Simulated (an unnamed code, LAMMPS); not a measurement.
# Site preference of Ge in place of Si in amorphous SiO1.8 (101 atoms), part 2 of 4

Aim: make Ge in place of Si at several sites of amorphous SiO1.8 (101 atoms), relax each, and compare their energies.

unnamed code; Kohn-Sham DFT, revPBE, PAW (set soft_2), plane waves.

The cell: 36 Si and 65 O. The quench rate of 5 K/ps is orders of magnitude faster than experiment. The starting topology of bonds comes from the classical model. The Brillouin zone is sampled at Γ only, in a cell whose shortest periodic width is 12 Å.

So far. Step 2 (Single point at the start): The r.m.s. force at the start is 1.8 eV/Å.

## 3. Relaxation

The atoms are relaxed in the fixed cell, aiming at the force tolerance of the input.

input.yaml reads:

```yaml
crystal:
  lattice:
    - [11.5006, 0.0, 0.0]
    - [0.0, 11.5006, 0.0]
    - [0.0, 0.0, 11.5006]
  atoms:
    [... the 101 atom lines of step 2 ...]
kpoints:
  mp_grid: { grid: [1, 1, 1] }
hamiltonian:
  xc: revpbe
scf:
  occupations: { method: fermi_dirac, width: 0.025 }
output:
  forces: true
relax:
  f_tol: 0.05
  max_steps: 120
```

Command:

```
> dft run input.yaml --threads 4 --pin off --max-ram 8192MiB --backend cpu --events-out ev --progress --plain --runs-dir out
```

Numbers of over 12 decimals in the logs are rounded to 6 here.

Log:

```text
[...]
Crystal: 101 atoms, lattice volume = 1521.113 Å³
Basis set: ecut = 420 eV, 29711 PW (Γ), exchange–correlation on 160×160×160 points (8 copies of the dense FFT grid, shifted against one another)
Bands: 368, of which v1, the nominal top of the filled ones, is band 267 counted from 1 (266 counted from 0)
Symmetry: 1 space group operations
[...]
k-points: 1
[...]
SCF iter   1: F=—  HF=-59989.023036 eV  |F-HF|=—  |Δ(HF+E_count)|=         —  Δρ=1.03e-2  dr2=4.32e0  ethr=1.77e-3  ⟨swp⟩=6.0  Hψ=1775  notcnv=0  defer=46
[...]
SCF iter  14: F=-59988.272920 eV  HF=-59988.272959 eV  |F-HF|=3.84e-5  |Δ(HF+E_count)|=   3.96e-6  Δρ=4.19e-5  dr2=5.56e-5  ethr=1.17e-8  ⟨swp⟩=3.0  Hψ=906  notcnv=0
SCF 1 converged in 14 iterations: F = -59988.272920 eV  dr2 = 5.56e-5
[...]
relax step   1: F+E_penalty+E_count = -59988.27292035 eV  Δ(F+E_penalty+E_count) = +0.000e0 eV  max|allowed force component| = 6.785e0 eV/Å  Δτ_max = 0.0000 Å  (14 SCF iters, dr2 threshold 6.25e-5 eV, accepted)
[...]
relax step   2: F+E_penalty+E_count = -59999.04415561 eV  Δ(F+E_penalty+E_count) = -1.077e1 eV  max|allowed force component| = 4.517e0 eV/Å  Δτ_max = 0.1947 Å  (11 SCF iters, dr2 threshold 1.00e-4 eV, accepted)
[...]
relax step   3: F+E_penalty+E_count = -60005.61108215 eV  Δ(F+E_penalty+E_count) = -6.567e0 eV  max|allowed force component| = 2.653e0 eV/Å  Δτ_max = 0.1947 Å  (11 SCF iters, dr2 threshold 1.00e-4 eV, accepted)
relax step   4: F+E_penalty+E_count = -60008.88191810 eV  Δ(F+E_penalty+E_count) = -3.271e0 eV  max|allowed force component| = 2.764e0 eV/Å  Δτ_max = 0.1935 Å  (16 SCF iters, dr2 threshold 1.00e-4 eV, accepted)
relax step   5: F+E_penalty+E_count = -60012.01009187 eV  Δ(F+E_penalty+E_count) = -3.128e0 eV  max|allowed force component| = 2.034e0 eV/Å  Δτ_max = 0.1985 Å  (15 SCF iters, dr2 threshold 1.00e-4 eV, accepted)
relax step   6: F+E_penalty+E_count = -60014.48497177 eV  Δ(F+E_penalty+E_count) = -2.475e0 eV  max|allowed force component| = 1.198e0 eV/Å  Δτ_max = 0.1965 Å  (14 SCF iters, dr2 threshold 1.00e-4 eV, accepted)
relax step   7: F+E_penalty+E_count = -60016.85112454 eV  Δ(F+E_penalty+E_count) = -2.366e0 eV  max|allowed force component| = 2.339e0 eV/Å  Δτ_max = 0.2000 Å  (15 SCF iters, dr2 threshold 1.00e-4 eV, accepted)
relax step   8: F+E_penalty+E_count = -60018.48883496 eV  Δ(F+E_penalty+E_count) = -1.638e0 eV  max|allowed force component| = 1.451e0 eV/Å  Δτ_max = 0.1943 Å  (14 SCF iters, dr2 threshold 1.00e-4 eV, accepted)
relax step   9: F+E_penalty+E_count = -60019.80033008 eV  Δ(F+E_penalty+E_count) = -1.311e0 eV  max|allowed force component| = 9.774e-1 eV/Å  Δτ_max = 0.2000 Å  (29 SCF iters, dr2 threshold 1.00e-4 eV, accepted)
relax step  10: F+E_penalty+E_count = -60020.87108454 eV  Δ(F+E_penalty+E_count) = -1.071e0 eV  max|allowed force component| = 1.027e0 eV/Å  Δτ_max = 0.1951 Å  (20 SCF iters, dr2 threshold 1.00e-4 eV, accepted)
relax step  11: F+E_penalty+E_count = -60021.57018748 eV  Δ(F+E_penalty+E_count) = -6.991e-1 eV  max|allowed force component| = 6.110e-1 eV/Å  Δτ_max = 0.2000 Å  (23 SCF iters, dr2 threshold 1.00e-4 eV, accepted)
relax step  12: F+E_penalty+E_count = -60022.16390900 eV  Δ(F+E_penalty+E_count) = -5.937e-1 eV  max|allowed force component| = 4.227e-1 eV/Å  Δτ_max = 0.2000 Å  (16 SCF iters, dr2 threshold 1.00e-4 eV, accepted)
relax step  13: F+E_penalty+E_count = -60022.53533207 eV  Δ(F+E_penalty+E_count) = -3.714e-1 eV  max|allowed force component| = 4.230e-1 eV/Å  Δτ_max = 0.1982 Å  (15 SCF iters, dr2 threshold 6.33e-5 eV, accepted)
relax step  14: F+E_penalty+E_count = -60022.91398409 eV  Δ(F+E_penalty+E_count) = -3.787e-1 eV  max|allowed force component| = 4.373e-1 eV/Å  Δτ_max = 0.2000 Å  (14 SCF iters, dr2 threshold 8.56e-5 eV, accepted)
relax step  15: F+E_penalty+E_count = -60022.99611074 eV  Δ(F+E_penalty+E_count) = -8.213e-2 eV  max|allowed force component| = 4.721e-1 eV/Å  Δτ_max = 0.1518 Å  (17 SCF iters, dr2 threshold 1.00e-4 eV, accepted)
relax step  16: F+E_penalty+E_count = -60023.11242741 eV  Δ(F+E_penalty+E_count) = -1.163e-1 eV  max|allowed force component| = 4.091e-1 eV/Å  Δτ_max = 0.2000 Å  (13 SCF iters, dr2 threshold 1.00e-4 eV, accepted)
relax step  17: F+E_penalty+E_count = -60023.18157308 eV  Δ(F+E_penalty+E_count) = -6.915e-2 eV  max|allowed force component| = 2.352e-1 eV/Å  Δτ_max = 0.0724 Å  (9 SCF iters, dr2 threshold 1.00e-4 eV, accepted)
relax step  18: F+E_penalty+E_count = -60023.23372244 eV  Δ(F+E_penalty+E_count) = -5.215e-2 eV  max|allowed force component| = 2.367e-1 eV/Å  Δτ_max = 0.1009 Å  (14 SCF iters, dr2 threshold 1.83e-5 eV, accepted)
relax step  19: F+E_penalty+E_count = -60023.32082448 eV  Δ(F+E_penalty+E_count) = -8.710e-2 eV  max|allowed force component| = 6.167e-1 eV/Å  Δτ_max = 0.1973 Å  (15 SCF iters, dr2 threshold 1.85e-5 eV, accepted)
relax step  20: F+E_penalty+E_count = -60023.49254226 eV  Δ(F+E_penalty+E_count) = -1.717e-1 eV  max|allowed force component| = 8.536e-1 eV/Å  Δτ_max = 0.1907 Å  (13 SCF iters, dr2 threshold 1.00e-4 eV, accepted)
relax step  21: F+E_penalty+E_count = -60023.75106063 eV  Δ(F+E_penalty+E_count) = -2.585e-1 eV  max|allowed force component| = 5.813e-1 eV/Å  Δτ_max = 0.1948 Å  (14 SCF iters, dr2 threshold 1.00e-4 eV, accepted)
relax step  22: F+E_penalty+E_count = -60023.98018625 eV  Δ(F+E_penalty+E_count) = -2.291e-1 eV  max|allowed force component| = 5.054e-1 eV/Å  Δτ_max = 0.1978 Å  (16 SCF iters, dr2 threshold 1.00e-4 eV, accepted)
relax step  23: F+E_penalty+E_count = -60024.17102597 eV  Δ(F+E_penalty+E_count) = -1.908e-1 eV  max|allowed force component| = 5.128e-1 eV/Å  Δτ_max = 0.1907 Å  (11 SCF iters, dr2 threshold 1.00e-4 eV, accepted)
relax step  24: F+E_penalty+E_count = -60024.32575918 eV  Δ(F+E_penalty+E_count) = -1.547e-1 eV  max|allowed force component| = 8.411e-1 eV/Å  Δτ_max = 0.1916 Å  (9 SCF iters, dr2 threshold 1.00e-4 eV, accepted)
[...]
relax step  28: F+E_penalty+E_count = -60024.81951435 eV  Δ(F+E_penalty+E_count) = +2.446e-3 eV  max|allowed force component| = 7.904e-1 eV/Å  Δτ_max = 0.2000 Å  (7 SCF iters, dr2 threshold 6.37e-5 eV, rejected (line search))
relax step  29: F+E_penalty+E_count = -60024.89751050 eV  Δ(F+E_penalty+E_count) = -7.555e-2 eV  max|allowed force component| = 2.272e-1 eV/Å  Δτ_max = 0.0973 Å  (9 SCF iters, accepted)
[...]
relax step  41: F+E_penalty+E_count = -60025.95618036 eV  Δ(F+E_penalty+E_count) = -1.479e-1 eV  max|allowed force component| = 5.194e-1 eV/Å  Δτ_max = 0.0858 Å  (6 SCF iters, dr2 threshold 1.00e-4 eV, accepted)
relax step  42: F+E_penalty+E_count = -60025.99380923 eV  Δ(F+E_penalty+E_count) = -3.763e-2 eV  max|allowed force component| = 1.536e0 eV/Å  Δτ_max = 0.1932 Å  (6 SCF iters, dr2 threshold 1.00e-4 eV, accepted)
relax step  43: F+E_penalty+E_count = -60026.13545965 eV  Δ(F+E_penalty+E_count) = -1.417e-1 eV  max|allowed force component| = 7.034e-1 eV/Å  Δτ_max = 0.2000 Å  (6 SCF iters, dr2 threshold 1.00e-4 eV, accepted)
relax step  44: F+E_penalty+E_count = -60026.17815218 eV  Δ(F+E_penalty+E_count) = -4.269e-2 eV  max|allowed force component| = 6.515e-1 eV/Å  Δτ_max = 0.0656 Å  (6 SCF iters, dr2 threshold 1.00e-4 eV, accepted)
relax step  45: F+E_penalty+E_count = -60026.33560595 eV  Δ(F+E_penalty+E_count) = -1.575e-1 eV  max|allowed force component| = 5.599e-1 eV/Å  Δτ_max = 0.2000 Å  (6 SCF iters, dr2 threshold 8.90e-5 eV, accepted)
relax step  46: F+E_penalty+E_count = -60026.38165847 eV  Δ(F+E_penalty+E_count) = -4.605e-2 eV  max|allowed force component| = 4.902e-1 eV/Å  Δτ_max = 0.1959 Å  (6 SCF iters, dr2 threshold 1.00e-4 eV, accepted)
relax step  47: F+E_penalty+E_count = -60026.38282420 eV  Δ(F+E_penalty+E_count) = -1.166e-3 eV  max|allowed force component| = 7.927e-1 eV/Å  Δτ_max = 0.2000 Å  (6 SCF iters, dr2 threshold 1.00e-4 eV, accepted)
relax step  48: F+E_penalty+E_count = -60026.49510272 eV  Δ(F+E_penalty+E_count) = -1.123e-1 eV  max|allowed force component| = 1.850e-1 eV/Å  Δτ_max = 0.1403 Å  (6 SCF iters, dr2 threshold 1.00e-4 eV, accepted)
relax step  49: F+E_penalty+E_count = -60026.50692158 eV  Δ(F+E_penalty+E_count) = -1.182e-2 eV  max|allowed force component| = 1.218e-1 eV/Å  Δτ_max = 0.0132 Å  (8 SCF iters, accepted)
relax step  50: F+E_penalty+E_count = -60026.48382048 eV  Δ(F+E_penalty+E_count) = +2.310e-2 eV  max|allowed force component| = 2.676e-1 eV/Å  Δτ_max = 0.2000 Å  (9 SCF iters, rejected (line search))
relax step  51: F+E_penalty+E_count = -60026.53530486 eV  Δ(F+E_penalty+E_count) = -2.838e-2 eV  max|allowed force component| = 7.093e-2 eV/Å  Δτ_max = 0.0741 Å  (9 SCF iters, accepted)
relax step  52: F+E_penalty+E_count = -60026.51917306 eV  Δ(F+E_penalty+E_count) = +1.613e-2 eV  max|allowed force component| = 3.137e-1 eV/Å  Δτ_max = 0.1000 Å  (9 SCF iters, rejected (line search))
[...]
relax step  53: F+E_penalty+E_count = -60026.54383144 eV  Δ(F+E_penalty+E_count) = -8.527e-3 eV  max|allowed force component| = 3.796e-2 eV/Å  Δτ_max = 0.0493 Å  (9 SCF iters, accepted)
SCF converged after 9 iterations
Free energy (F): -60026.543831 eV
[...]
Internal energy: -60026.543831 eV  (E = F + TS)
E sigma→0 (E₀):  -60026.543831 eV
Fermi energy:    5.061344 eV
[...]
--- Forces (eV/Å), atoms counted from 1 ---
  atom   1  Si    -0.00597394     0.00776732     0.01682784
  atom   2  Si    -0.00795728     0.00585506    -0.00252946
  atom   3  Si     0.00066856    -0.01795670    -0.00744839
  atom   4  Si    -0.03149665    -0.00884516     0.00218968
  atom   5  Si    -0.00195610    -0.01472858    -0.00087886
  atom   6  Si    -0.00897386     0.00161414    -0.00199021
  atom   7  Si     0.00345132     0.01314647     0.01602905
  atom   8  Si     0.00100469     0.01591665    -0.00772446
  atom   9  Si    -0.01187796     0.00935677    -0.00491666
  atom  10  Si    -0.00830016    -0.00178652     0.00112530
  atom  11  Si    -0.01083291    -0.01389189     0.01631466
  atom  12  Si     0.00486136     0.01211604    -0.01990786
  atom  13  Si    -0.00938879     0.00176249     0.00638314
  atom  14  Si    -0.01667896    -0.01142500     0.02285035
[...]
atom 100  O     -0.00200285    -0.00394786     0.00711569
  atom 101  O      0.01996693     0.00042171    -0.01047716
  max |Σ_I F_I| component: 4.36e-5 eV/Å
--- Relaxed structure (53 steps of the walk, 50 accepted, 0 SCFs on fresh bases) ---
  F+E_penalty+E_count = -60026.54383144 eV   max|allowed force component| = 3.796e-2 eV/Å
  atoms:
    - { symbol: Si, position: [0.271579, 0.535231, 0.716251] }
    - { symbol: Si, position: [0.409840, 0.340262, 0.294426] }
    - { symbol: Si, position: [0.228804, 0.957679, 0.424034] }
    - { symbol: Si, position: [0.522289, 0.429500, 0.778055] }
[...]
- { symbol: O, position: [0.890304, 0.775460, 0.047868] }
```

Elapsed: 9.9 min, on 4 threads of Arm Neoverse V2, shared host; peak memory 1.9 GiB.

The relaxation converged after 53 steps, 38.3 eV below its start, with a largest force component of 0.038 eV/Å.

## 4. Single point at the relaxed geometry

The electronic structure is read at the final geometry, in a run of its own.

input.yaml reads:

```yaml
crystal:
  lattice:
    - [11.5006, 0.0, 0.0]
    - [0.0, 11.5006, 0.0]
    - [0.0, 0.0, 11.5006]
  atoms:
    - { symbol: Si, position: [0.27158, 0.53523, 0.71625] }
    - { symbol: Si, position: [0.40984, 0.34026, 0.29443] }
    - { symbol: Si, position: [0.2288, 0.95768, 0.42403] }
    - { symbol: Si, position: [0.52229, 0.4295, 0.77806] }
    - { symbol: Si, position: [0.60571, 0.20151, 0.90846] }
    - { symbol: Si, position: [0.99023, 0.81823, 0.41141] }
    [... 89 atom lines left out ...]
    - { symbol: O, position: [0.98212, 0.69858, 0.4839] }
    - { symbol: O, position: [0.34725, 0.58593, 0.41384] }
    - { symbol: O, position: [0.87556, 0.2807, 0.37946] }
    - { symbol: O, position: [0.58927, 0.73367, 0.93604] }
    - { symbol: O, position: [0.55053, 0.60402, 0.1095] }
    - { symbol: O, position: [0.8903, 0.77546, 0.04787] }
kpoints:
  mp_grid: { grid: [1, 1, 1] }
hamiltonian:
  xc: revpbe
scf:
  occupations: { method: fermi_dirac, width: 0.025 }
output:
  forces: true
  stress: true
  populations: true
  dos:
    method: { smearing: { sigma: 0.15 } }
    de: 0.1
    projected: { site_lists: { O: [O], Si: [Si] } }
  eigenvalues: true
  write_density: true
  write_potential: true
  volumetric_format: npy
```

Log:

```text
[...]
Crystal: 101 atoms, lattice volume = 1521.113 Å³
Basis set: ecut = 420 eV, 29711 PW (Γ), exchange–correlation on 160×160×160 points (8 copies of the dense FFT grid, shifted against one another)
Bands: 368, of which v1, the nominal top of the filled ones, is band 267 counted from 1 (266 counted from 0)
Symmetry: 1 space group operations
[...]
k-points: 1
[...]
SCF iter   1: F=—  HF=-60026.727240 eV  |F-HF|=—  |Δ(HF+E_count)|=         —  Δρ=4.57e-3  dr2=6.82e-1  ethr=1.77e-3  ⟨swp⟩=6.0  Hψ=1760  notcnv=0  defer=55
[...]
SCF iter  11: F=-60026.543838 eV  HF=-60026.543838 eV  |F-HF|=2.85e-9  |Δ(HF+E_count)|=   1.51e-8  Δρ=7.02e-7  dr2=9.81e-9  ethr=1.87e-11  ⟨swp⟩=9.0  Hψ=2359  notcnv=0
SCF 1 converged in 11 iterations: F = -60026.543838 eV  dr2 = 9.81e-9
[...]
WARN: The input density's exchange-correlation potential varies sharply where the density is thin. Do not read a vacuum level from v_tot or v_xc, or from such a field of the output density. On a cell that repeats whose density bears no net charge and no dipole along the vacuum's axis use v_es (v_loc + v_h of the components); [...]
SCF converged after 11 iterations
Free energy (F): -60026.543838 eV
[...]
Internal energy: -60026.543838 eV  (E = F + TS)
E sigma→0 (E₀):  -60026.543838 eV
Fermi energy:    5.061328 eV
[...]
--- Forces (eV/Å), atoms counted from 1 ---
  atom   1  Si    -0.00594901     0.00799133     0.01681390
  atom   2  Si    -0.00732142     0.00739020    -0.00413195
  atom   3  Si     0.00340736    -0.01867498    -0.00618401
  atom   4  Si    -0.03189424    -0.00701353     0.00029939
  atom   5  Si    -0.00086141    -0.01431074     0.00152575
  atom   6  Si    -0.00677217     0.00009875    -0.00269604
  atom   7  Si     0.00470982     0.01383483     0.01787355
  atom   8  Si     0.00386732     0.01483948    -0.00869708
  atom   9  Si    -0.01334447     0.00632087    -0.00777940
  atom  10  Si    -0.00369783    -0.00057699     0.00327981
  atom  11  Si    -0.01141892    -0.01286685     0.01625652
  atom  12  Si     0.00353477     0.01301941    -0.01771751
  atom  13  Si    -0.00678956     0.00341454     0.00603313
  atom  14  Si    -0.01377490    -0.01168875     0.02179718
[...]
atom 100  O     -0.00260333    -0.00446519     0.00534494
  atom 101  O      0.02126207    -0.00001086    -0.01373965
  max |Σ_I F_I| component: 3.09e-5 eV/Å
--- Stress (GPa, compression-positive) ---
        0.921964      -0.182771       0.664822
       -0.182773       2.254602      -1.194775
        0.664822      -1.194776       0.443716
  P = ⅓ Tr σ = 1.2068 GPa (12.068 kbar)
--- Band table (eV) ---
[...]
--- Löwdin populations: 101 sites ---
  site symbol       q [e]
     0     Si      3.1015
     1     Si      2.2421
     2     Si      2.1989
[...]
100      O      6.7644
  spilling = 0.013552 (of n_electrons = 534.000000)
```

Wall time 22 s (4 threads); peak memory 1.9 GiB; 86 s of CPU time.

The program notes that the exchange-correlation potential is rough where the density is thin.

Read from the output:

* free energy: -60026.5438 eV
* free energy per atom: -594.3222 eV/atom
* SCF cycles: 11
* pressure: 1.207 GPa
* r.m.s. force component: 0.01106 eV/Å
* longest force: 0.04605 eV/Å
* Fermi energy: 5.061 eV
* gap (highest filled to lowest empty level): 1.275 eV
* spilling of the projection: 0.01355

[end of part 2 of 4]

[Logs are printed without paths, hosts, clocks, repeated set-up lines and the standing remarks that a program may print on its own settings, such as how far it seeks lower states.]

[Hosts, paths, dates, database ids (printed as entryN), source tags and the programs' standing remarks are cut or masked in the printed files.]
